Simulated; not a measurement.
# 4-layer Ga2S2 (AB) in a perpendicular field, part 3 of 3

Aim: how the 4-layer Ga2S2 (AB) screens a field along its normal, and what the field does to its bands. A positive field points along +c.

Plane-wave DFT, PBE-D3(BJ), built-in PAW (set soft_1); PAW set soft_1.

So far, gap, the smaller of path and mesh (eV): step 3 (atoms held, field 0) 1.76; step 4 (field 0.1 V/Å) 1.63; step 5 (field -0.1 V/Å) 1.62; step 6 (field 0.2 V/Å) 1.36.

## (7) Atoms held, field 0.3 V/Å

Input file input.yaml:

```yaml
crystal:
  lattice:
    - [3.5921574336, 0.0, 0.0]
    - [-1.7960787168, 3.1108995919, 0.0]
    - [0.0, 0.0, 45.7092115917]
  atoms:
    - { symbol: S, position: [0.3333333333, 0.6666666667, 0.1968968548] }
    - { symbol: Ga, position: [0.0, 0.0, 0.2207928343] }
    - { symbol: Ga, position: [0.0, 0.0, 0.2743780253] }
    - { symbol: S, position: [0.3333333333, 0.6666666667, 0.2981698166] }
    - { symbol: S, position: [0.6666666667, 0.3333333333, 0.3653808469] }
    - { symbol: Ga, position: [0.3333333333, 0.6666666667, 0.3891722357] }
    - { symbol: Ga, position: [0.3333333333, 0.6666666667, 0.4427186384] }
    - { symbol: S, position: [0.6666666667, 0.3333333333, 0.4665078203] }
    - { symbol: S, position: [0.3333333333, 0.6666666667, 0.5335123812] }
    - { symbol: Ga, position: [0.0, 0.0, 0.5572890499] }
    - { symbol: Ga, position: [0.0, 0.0, 0.6108410536] }
    - { symbol: S, position: [0.3333333333, 0.6666666667, 0.6346202625] }
    - { symbol: S, position: [0.6666666667, 0.3333333333, 0.7018207301] }
    - { symbol: Ga, position: [0.3333333333, 0.6666666667, 0.7256249061] }
    - { symbol: Ga, position: [0.3333333333, 0.6666666667, 0.7792075543] }
    - { symbol: S, position: [0.6666666667, 0.3333333333, 0.8031031452] }
kpoints:
  mp_grid: { grid: [18, 18, 1] }
  band_path:
    path: [[0, 0, 0], [0.5, 0, 0], [0.33333333, 0.33333333, 0], [0, 0, 0]]
    npoints: 16
hamiltonian:
  xc: pbe
  dispersion: d3bj
  pseudopotentials: { kind: paw, paw: { folder: soft_1 } }
scf:
  occupations: { method: fermi_dirac, width: 0.02585 }
  convergence: { dr2_threshold: 1.0e-10 }
efield:
  axis: 3
  dipole_correction: true
  ramp_position: 0.97
  ramp_width: 0.06
  amplitude: 0.3
output:
  write_potential: true
  write_density: true
  volumetric_format: npy
```

Started as:

```
dft run input.yaml --threads 4 --pin off --max-ram 12288MiB --backend cpu --events-out ev --progress --plain --runs-dir out
```

Numbers of over 12 decimals in the logs are rounded to 6 here.

The log of the run:

```text
[...]
Crystal: 16 atoms, lattice volume = 510.793 Å³
Basis set: ecut = 420 eV, 9825 PW (Γ)
Bands: 92, of which v1, the nominal top of the filled ones, is band 76 counted from 1 (75 counted from 0)
Symmetry: 6 space group operations
[...]
k-points: 37 of 324 (time reversal used)
[...]
k-point 0: bands = [... 72 lower, 1.6822, 1.6822, 2.0025, 2.5917, 3.7613, 4.2949, 4.7036, 4.8069, ... 12 higher]
  k-point 1: bands = [... 72 lower, 1.5851, 1.6355, 2.0542, 2.6064, 3.9600, 4.4772, 4.8857, 5.0000, ... 12 higher]
  k-point 2: bands = [... 72 lower, 1.5067, 1.6445, 2.0941, 2.6014, 4.3728, 4.8500, 5.2605, 5.3160, ... 12 higher]
  k-point 36: bands = [... 72 lower, 0.4431, 0.5966, 0.8126, 1.0758, 3.9081, 4.2174, 4.7283, 5.0423, ... 12 higher]
[key lines of the parts left out:]
SCF converged after 15 iterations
Free energy (F): -37495.225084 eV
Fermi energy:    3.138916 eV
Dipole field:    D = 0.166342 V/Å  (p = 0.469555 e·Å, saw-weighted, corrected)
```

Run time: 2.3 min. Hardware: 4 threads of Intel Xeon Platinum 8488C (Sapphire Rapids), shared host; peak memory 2.5 GiB.

The dipole is 0.470 e·Å, and the gap 1.028 eV.

## (8) Response, atoms held

This step: plane-wave DFT, PBE-D3(BJ), built-in PAW (set soft_1); response to a field along the normal, atoms held; PAW set soft_1.

The dipoles give the slope, and the difference of two potentials shows where the field is screened.

Numbers from this step:

```
equivalent conductor thickness p/(ε₀AE) : 25.28 Å
distance between the outer atoms        : 27.71 Å
```

The dipole of the cell by applied field:

```
applied field (V/Å)  dipole of the cell (e·Å)
             -0.100                    -0.155
              0.000                    8.6e-4
              0.100                     0.157
              0.200                     0.313
              0.300                     0.470
```

Local field over the applied field, running mean. From the potentials at -0.1 and 0.1 V/Å; running mean over 2.8 Å. Local field over applied field against z:

```
z (Å)  local field over applied field
    5                           0.996
    6                           0.966
    7                           0.808
    8                           0.497
    9                           0.206
   10                          0.0913
   11                           0.110
   12                          0.0943
   13                           0.109
   14                           0.239
   15                           0.345
   16                           0.290
   17                           0.140
   18                          0.0836
   19                           0.112
   20                          0.0838
   21                           0.137
   22                           0.284
   23                           0.342
   24                           0.240
   25                           0.109
   26                          0.0919
   27                           0.108
   28                          0.0877
   29                           0.179
   30                           0.324
   31                           0.330
   32                           0.191
   33                          0.0917
   34                           0.107
   35                          0.0978
   36                           0.107
   37                           0.275
   38                           0.593
   39                           0.876
   40                           0.981
```

The induced electron density oscillates, so the rows of the table below give means over windows of 2 Å about each position, cut where the curve ends. Its maxima inside the range that stand out by 2 % of the span (Å: e/Å³ per V/Å): 8.1: 0.00359, 10.9: 8.8e-4, 12.4: 0.00139, 15.9: 0.00276, 18.6: 8.3e-4, 20.1: 0.00140, 23.6: 0.00274, 26.3: 8.3e-4, 27.9: 0.00143, 31.3: 0.00277, 34.0: 8.2e-4, 35.6: 0.00152. Its minima: 10.1: -0.00151, 11.7: -8.3e-4, 14.4: -0.00277, 17.9: -0.00143, 19.6: -7.4e-4, 22.1: -0.00275, 25.6: -0.00140, 27.1: -8.3e-4, 29.9: -0.00275, 33.3: -0.00139, 34.9: -8.8e-4, 37.7: -0.00359.

Electrons, planar mean, per unit field. Table of induced electron density by z; means over each step:

z (Å), induced electron density (e/Å³ per V/Å) and a bar from the least value:
```
        6    0.00024 ################
        8    0.00228 ##############################
       10   -0.00005 ##############
       12    0.00022 ################
       14   -0.00146 #####
       16    0.00142 ########################
       18   -0.00013 ##############
       20    0.00014 ################
       22   -0.00143 #####
       24    0.00145 ########################
       26   -0.00023 #############
       28    0.00007 ###############
       30   -0.00107 ########
       32    0.00114 ######################
       34   -0.00026 #############
       36    0.00002 ###############
       38   -0.00222 
       40   -0.00013 ##############
```

The smaller of the gaps on the path and on the k-mesh, counted as 0 under 0.03 eV. Table of gap by applied field:

```
applied field (V/Å)  gap (eV)
             -0.100      1.62
              0.000      1.76
              0.100      1.63
              0.200      1.36
              0.300      1.03
```

By hand: between -0.1 and 0.1 V/Å the dipole changes by 0.3122 e·Å, a slope of 1.561 e·Å²/V. A perfect conductor of thickness t has p = ε₀AEt, so t = 180.95 × 1.561 / 11.175 = 25.28 Å (e/ε₀ = 180.95 V·Å, A in Å²).

The induced dipole is that of a conductor 25.28 Å thick.

## (9) Outcome

```yaml
gap_without_field: 1.76 eV
ionisation_energy_upper_face: 5.69 eV
electron_affinity_upper_face: 3.93 eV
equivalent_conductor_thickness_atoms_held: 25.3 Å
```

**Reading.** The induced dipole equals that of a perfect conductor 25.28 Å thick, while the outer atoms lie 27.71 Å apart; an out-of-plane ε follows only once a thickness t is chosen, by 1 − 1/ε = 25.28 Å / t. The gap goes from 1.76 eV to 1.03 eV at 0.3 V/Å. With the field reversed the gap is 1.62 eV at -0.1 V/Å. Semilocal functionals give gaps that are too small, and excitons are not included. Spin-orbit coupling is left out.

[Logs are printed without paths, hosts, clocks, repeated set-up lines and the standing remarks that a program may print on its own settings, such as how far it seeks lower states.]

[Hosts, paths, dates, database ids (printed as entryN), source tags and the programs' standing remarks are cut or masked in the printed files.]

[Maps of the electrostatic potential energy from the program leave out the sawtooth potential of an applied field or a dipole correction, so their vacuum need not be flat; planar profiles and work functions include it.]
